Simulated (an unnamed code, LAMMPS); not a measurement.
# What went wrong? water on h-BN at 330 K (139 atoms)

Program: the unnamed code. The cell: 32 B, 32 N, 25 O and 50 H.

The input, input.yaml:

```yaml
crystal:
  lattice:
    - [10.0, 0.0, 0.0]
    - [0.0, 8.66025, 0.0]
    - [0.0, 0.0, 15.41159]
  atoms:
    - { symbol: B, position: [0.0, 0.0, 0.0] }
    - { symbol: "N", position: [0.125, 0.08333, 0.0] }
    - { symbol: B, position: [0.125, 0.25, 0.0] }
    - { symbol: "N", position: [0.0, 0.33334, 0.0] }
    - { symbol: B, position: [0.0, 0.5, 0.0] }
    - { symbol: "N", position: [0.125, 0.58333, 0.0] }
    - { symbol: B, position: [0.125, 0.75, 0.0] }
    - { symbol: "N", position: [0.0, 0.83334, 0.0] }
    - { symbol: B, position: [0.25, 0.0, 0.0] }
    - { symbol: "N", position: [0.375, 0.08333, 0.0] }
    - { symbol: B, position: [0.375, 0.25, 0.0] }
    - { symbol: "N", position: [0.25, 0.33334, 0.0] }
    - { symbol: B, position: [0.25, 0.5, 0.0] }
    - { symbol: "N", position: [0.375, 0.58333, 0.0] }
    - { symbol: B, position: [0.375, 0.75, 0.0] }
    - { symbol: "N", position: [0.25, 0.83334, 0.0] }
    - { symbol: B, position: [0.5, 0.0, 0.0] }
    - { symbol: "N", position: [0.625, 0.08333, 0.0] }
    [... 115 atom lines left out ...]
    - { symbol: O, position: [0.15223, 0.32125, 0.44956] }
    - { symbol: H, position: [0.06846, 0.32129, 0.41412] }
    - { symbol: H, position: [0.15276, 0.229, 0.48859] }
    - { symbol: O, position: [0.37352, 0.67977, 0.78135] }
    - { symbol: H, position: [0.27478, 0.66416, 0.776] }
    - { symbol: H, position: [0.42055, 0.57978, 0.77031] }
kpoints:
  mp_grid: { grid: [1, 1, 1] }
hamiltonian:
  xc: pbe
  dispersion: d3bj
scf:
  occupations: { method: fermi_dirac, width: 0.3 }
  n_extra_bands: 0
  max_iter: 80
output:
  forces: true
```

The run is started by

```console
dft run input.yaml --threads 8 --pin off --max-ram 15872MiB --backend cpu --events-out ev --progress --plain --runs-dir out
```

Log:

```text
Error: inconsistent input (scf.n_extra_bands, scf.occupations.method): n_bands = 228 leaves no empty band above the 228 bands per channel that the deck's 456 electrons occupy, and the occupations search for the Fermi level (a smearing at a finite width, or tetrahedra): [...]
```

The job ended after 0.04 s (8 threads of Intel Xeon Platinum 8488C (Sapphire Rapids), shared host; peak memory 0.093 GiB).

Q: Name the fault and the fix.

Too few bands: scf.n_extra_bands = 0, scf.occupations.method = "fermi_dirac" and scf.occupations.width = 0.3.

The fix is to take out scf.n_extra_bands.

The program refused it before any cycle.

[Logs are printed without paths, hosts, clocks, repeated set-up lines and the standing remarks that a program may print on its own settings, such as how far it seeks lower states.]

[Hosts, paths, dates, database ids (printed as entryN), source tags and the programs' standing remarks are cut or masked in the printed files.]
